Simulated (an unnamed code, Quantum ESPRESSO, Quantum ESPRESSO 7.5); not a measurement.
# Band edges of 1T-CaBr2, 1 layer under strain

Aim: band edges, gap and stiffness of 1T-CaBr2, 1 layer under biaxial strain.

Main program and level: Quantum ESPRESSO 7.5; plane-wave DFT, PBE, GBRV ultrasoft pseudopotentials (geometry by the unnamed code with PAW datasets; geometry under PBE).

Most raw output is cut from this account.

### Step 1. The starting structure

The cell holds 3 atoms: 2 Br and 1 Ca. Cell: a = 4.270 Å, b = 4.270 Å, c = 18.024 Å, α = 90.0°, β = 90.0°, γ = 120.0°. It derives from CaBr2. Vacuum lies along c.

This sheet is a model structure: its symmetry is held, and its stability is not tested here.

### Step 2. Relaxation with the unnamed code

The geometry comes first, from a plane-wave PAW code, so that the later runs on this slab share one structure.

Contents of input.yaml:

```yaml
crystal:
  lattice:
    - [4.27, 0.0, 0.0]
    - [-2.135, 3.6979284742, 0.0]
    - [0.0, 0.0, 18.0239250432]
  atoms:
    - { symbol: Br, position: [0.6666666667, 0.3333333333, 0.4161135814] }
    - { symbol: Ca, position: [0.0, 0.0, 0.5] }
    - { symbol: Br, position: [0.3333333333, 0.6666666667, 0.5838864186] }
kpoints:
  mp_grid: { grid: [6, 6, 1] }
hamiltonian:
  xc: pbe
scf:
  occupations: { method: fermi_dirac, width: 0.05 }
  convergence: { dr2_threshold: 1.0e-08 }
efield:
  axis: 3
  dipole_correction: true
  ramp_position: 0.97
  ramp_width: 0.04
relax:
  f_tol: 0.01
  cell: { fix: [c, alpha, beta] }
output:
  write_potential: true
  write_density: true
  volumetric_format: npy
```

The run is started by

```
$ dft run input.yaml --threads 4 --pin off --max-ram 8192MiB --backend cpu --events-out ev --progress --plain --runs-dir out
```

The job ended after 3.2 s (4 threads of Arm Neoverse V2, shared host; peak memory 0.47 GiB; 11 s of CPU time).

Step by step:

```
step  energy less that of the first step (eV)  largest force component (eV/Å)  pressure (GPa)  volume (Å³)
   1                                   0.0000                          0.2252            0.35       284.60
   2                                  -0.0085                          0.1217           -0.12       284.36
   3                                  -0.0127                          0.0022            0.02       285.57
  4*                                  -0.0127                          0.0022            0.02       285.57
```

Relaxation steps marked * repeat the geometry before them on a plane-wave basis chosen anew for their cell, so energy and pressure can jump there.

```
cell as run  before  after  change
      a (Å)   4.270  4.277  +0.2 %
      b (Å)   4.270  4.277  +0.2 %
```

The atoms that moved most (Å, along periodic axes as changes of fractional coordinates times the final cell, across vacuum about the mean position):

```
atom     dx     dy      dz  length
 Br1  0.000  0.000  -0.053   0.053
 Br3  0.000  0.000   0.053   0.053
```

Final coordinates:

```xyz
3
Lattice="4.2773 0.0000 0.0000 -2.1386 3.7042 0.0000 0.0000 0.0000 18.0239" Properties=species:S:1:pos:R:3
Br    2.1386    1.2347    7.4473
Ca    0.0000    0.0000    9.0120
Br    0.0000    2.4695   10.5766
```

Read from the output:

- free energy: -7389.4243 eV
- Fermi energy: -1.829 eV
- gap by band count: 5.023 eV
- symmetry operations: 6
- dipole along the normal: 1.18e-6 e·Å
- vacuum level at the upper face over a Fermi level inside the gap: 5.073 eV
- vacuum level at the lower face over a Fermi level inside the gap: 5.073 eV

### Step 3. Running the series

Under ESM bc1 levels count from the vacuum, or from the mean of the two vacuum levels where the sheet has a dipole, so band edges at unlike strains can be compared.

Level of this step: plane-wave DFT, PBE, GBRV ultrasoft pseudopotentials (Quantum ESPRESSO 7.5).

Contents of run.py:

```python
import json
import numpy as np
from ase import Atoms
from ase.calculators.espresso import Espresso, EspressoProfile

profile = EspressoProfile(command='mpirun -n 4 pw.x -nk 4', pseudo_dir='../pseudo')
pseudopotentials = {'Br': 'br_pbe_v1.4.uspp.F.UPF', 'Ca': 'ca_pbe_v1.uspp.F.UPF'}
system = {'ecutwfc': 40, 'ecutrho': 200, 'occupations': 'smearing', 'smearing': 'fd', 'degauss': 0.002}


def calculator(name, kpts, **extra):
    data = dict(control=dict(tprnfor=True, verbosity='high', disk_io='none'),
                system=system | extra,
                electrons=dict(conv_thr=1e-09, mixing_beta=0.4, mixing_mode='plain',
                               electron_maxstep=100))
    return Espresso(profile=profile, directory=name, pseudopotentials=pseudopotentials, kpts=kpts, input_data=data)


def centre(atoms):
    z = atoms.positions[:, 2]
    atoms.positions[:, 2] -= (z.max() + z.min()) / 2  # ESM wants the slab about z = 0
    return atoms

sheet = Atoms(
    ['Br', 'Ca', 'Br'],
    scaled_positions=[
        [0.6666666667, 0.3333333333, 0.4131915715],
        [0.0000000000, 0.0000000000, 0.5000000394],
        [0.3333333333, 0.6666666667, 0.5868083891]],
    cell=[
        [4.277260359460, 0.000000000000, 0.000000000000],
        [-2.138630179730, 3.704216129892, 0.000000000000],
        [0.000000000000, 0.000000000000, 18.023925043200]],
    pbc=True)

rows = []
for strain in [-0.03, -0.015, 0.0, 0.015, 0.03]:
    atoms = sheet.copy()
    atoms.set_cell(sheet.cell.array * [[1 + strain], [1 + strain], [1]], scale_atoms=True)
    atoms = centre(atoms)
    atoms.calc = calculator(f's{strain:+.3f}', (12, 12, 1), assume_isolated='esm', esm_bc='bc1', nbnd=16)
    energy = atoms.get_potential_energy()
    levels = np.array([atoms.calc.get_eigenvalues(kpt=i) for i in range(len(atoms.calc.get_ibz_k_points()))])
    top, bottom = levels[:, 11].max(), levels[:, 12].min()
    direct = (levels[:, 12] - levels[:, 11]).min()
    rows.append([strain, energy, top, bottom, direct])
    print(f'strain {strain:+.3f}: E = {energy:.5f} eV, valence top {top:.3f}, conduction bottom {bottom:.3f}, '
          f'gap {bottom - top:.3f}, least direct gap {direct:.3f} eV')

x, energy, top, bottom, direct = np.array(rows).T
area = np.linalg.norm(np.cross(*sheet.cell[:2]))
stiffness = np.polyfit(x, energy, 2)[0] / area * 16.0218  # C11 + C12, heights clamped
print(f'valence and conduction edges move by {np.polyfit(x, top, 1)[0]:.2f} and {np.polyfit(x, bottom, 1)[0]:.2f} eV per unit biaxial strain')
print(f'C11 + C12 with clamped heights: {stiffness:.1f} N/m')
json.dump(dict(rows=rows, stiffness=stiffness), open('result.json', 'w'))
```

The run is started by

```
$ OMP_NUM_THREADS=1 python run.py
```

Numbers from this step:

* biaxial stiffness: 43.63 N/m

Table of band edge from the vacuum level by biaxial strain:

```
biaxial strain (%)  valence top (eV)  conduction bottom (eV)
             -3.00             -7.55                   -2.61
             -1.50             -7.58                   -2.59
              0.00             -7.62                   -2.59
              1.50             -7.60                   -2.59
              3.00             -7.58                   -2.60
```

Table of gap by biaxial strain:

```
biaxial strain (%)  on the mesh (eV)  least direct (eV)
             -3.00              4.94               5.37
             -1.50              4.99               5.34
              0.00              5.03               5.28
              1.50              5.01               5.19
              3.00              4.99               5.10
```

The energy over the lowest by biaxial strain:

```
biaxial strain (%)  energy over the lowest (meV)
             -3.00                          44.7
             -1.50                          11.6
              0.00                             0
              1.50                          7.78
              3.00                          32.9
```

### Step 4. Running the series: RPBE, GBRV ultrasoft

Level of this step: plane-wave DFT, RPBE, GBRV ultrasoft pseudopotentials made under PBE (Quantum ESPRESSO 7.5). input_dft overrides the functional of the files.

run.py, as its differences from the input of step 3:

```diff
@@ -7,3 +7,3 @@
 pseudopotentials = {'Br': 'br_pbe_v1.4.uspp.F.UPF', 'Ca': 'ca_pbe_v1.uspp.F.UPF'}
-system = {'ecutwfc': 40, 'ecutrho': 200, 'occupations': 'smearing', 'smearing': 'fd', 'degauss': 0.002}
+system = {'ecutwfc': 40, 'ecutrho': 200, 'input_dft': 'rpbe', 'occupations': 'smearing', 'smearing': 'fd', 'degauss': 0.002}
```

The run is started by

```
$ OMP_NUM_THREADS=1 python run.py
```

Numbers from this step:

- biaxial stiffness: 46.05 N/m

The band edge from the vacuum level by biaxial strain:

```
biaxial strain (%)  valence top (eV)  conduction bottom (eV)
             -3.00             -7.49                   -2.42
             -1.50             -7.53                   -2.41
              0.00             -7.56                   -2.40
              1.50             -7.54                   -2.40
              3.00             -7.52                   -2.41
```

Gap against biaxial strain:

```
biaxial strain (%)  on the mesh (eV)  least direct (eV)
             -3.00              5.07               5.48
             -1.50              5.12               5.46
              0.00              5.16               5.42
              1.50              5.14               5.38
              3.00              5.11               5.29
```

Table of energy over the lowest by biaxial strain:

```
biaxial strain (%)  energy over the lowest (meV)
             -3.00                           124
             -1.50                          61.5
              0.00                          21.3
              1.50                          1.42
              3.00                             0
```

### Step 5. The script, with pools = 64

One more run, with a changed input.

Level of this step: plane-wave DFT, PBE, GBRV ultrasoft pseudopotentials (Quantum ESPRESSO 7.5).

run.py, as its differences from the input of step 3:

```diff
@@ -5,3 +5,3 @@
 
-profile = EspressoProfile(command='mpirun -n 4 pw.x -nk 4', pseudo_dir='../pseudo')
+profile = EspressoProfile(command='mpirun -n 4 pw.x -nk 64', pseudo_dir='../pseudo')
 pseudopotentials = {'Br': 'br_pbe_v1.4.uspp.F.UPF', 'Ca': 'ca_pbe_v1.uspp.F.UPF'}
@@ -14,3 +14,3 @@
                 electrons=dict(conv_thr=1e-09, mixing_beta=0.4, mixing_mode='plain',
-                               electron_maxstep=100))
+                               electron_maxstep=60))
     return Espresso(profile=profile, directory=name, pseudopotentials=pseudopotentials, kpts=kpts, input_data=data)
@@ -36,3 +36,3 @@
 rows = []
-for strain in [-0.03, -0.015, 0.0, 0.015, 0.03]:
+for strain in [-0.03, -0.015, 0.0]:
     atoms = sheet.copy()
```

The run is started by

```
$ OMP_NUM_THREADS=1 python run.py
```

The program refused the input before any cycle.

The fault put into the input: more pools than k-points or ranks (pools = 64).

The number of pools must divide the number of ranks; pools beyond the number of k-points stand idle.

### Step 6. Worked from the printed numbers

Under equal strain ε in the plane, E = A (C11 + C12) ε². From the points at ±1.5 %: d²E/dε² = (11.58 + 7.78 − 2 × 0.00) meV / 0.015² = 86 eV, and 86/(2 × 15.844 Å²) × 16.02 = 44 N/m.

### Step 7. Results

| Quantity | Value |
| --- | --- |
| C11 + C12, heights clamped, PBE, GBRV ultrasoft | 44 N/m |
| gap on the mesh at zero strain, PBE, GBRV ultrasoft | 5.03 eV |
| valence top below the vacuum at zero strain, PBE, GBRV ultrasoft | 7.62 eV |
| shift of the conduction bottom per unit biaxial strain, PBE, GBRV ultrasoft | 0.2 eV |
| C11 + C12, heights clamped, RPBE, GBRV ultrasoft (made under PBE) | 46 N/m |
| gap on the mesh at zero strain, RPBE, GBRV ultrasoft (made under PBE) | 5.16 eV |
| valence top below the vacuum at zero strain, RPBE, GBRV ultrasoft (made under PBE) | 7.56 eV |
| shift of the conduction bottom per unit biaxial strain, RPBE, GBRV ultrasoft (made under PBE) | 0.1 eV |

In words: The sheet's biaxial stiffness comes to 44 N/m and its gap at zero strain to 5.03 eV (PBE, GBRV ultrasoft). From −3 % to +3 % the gap on the mesh goes from 4.94 to 4.99 eV, through a peak of 5.03 eV; it is indirect at every strain. The valence top bends along the series, so the script's straight-line slope describes it poorly. Heights are clamped under strain, which makes a sheet with several atomic planes too stiff. Zero strain is the PBE cell; under RPBE the energy is lowest near +2.3 %, so its stiffness is taken away from its own minimum. In a sheet with a wide gap the lowest empty state can be a nearly free one in the vacuum, which hardly feels the strain. Semilocal gaps are too small. Spin-orbit coupling is left out; depending on the atoms that carry the levels of interest, it can split and shift them by tens to hundreds of meV.

[Logs are printed without paths, hosts, clocks, repeated set-up lines and the standing remarks that a program may print on its own settings, such as how far it seeks lower states.]

[Hosts, paths, dates, database ids (printed as entryN), source tags and the programs' standing remarks are cut or masked in the printed files.]

[Maps of the electrostatic potential energy from the unnamed code leave out the sawtooth potential of an applied field or a dipole correction, so their vacuum need not be flat; planar profiles and work functions include it.]
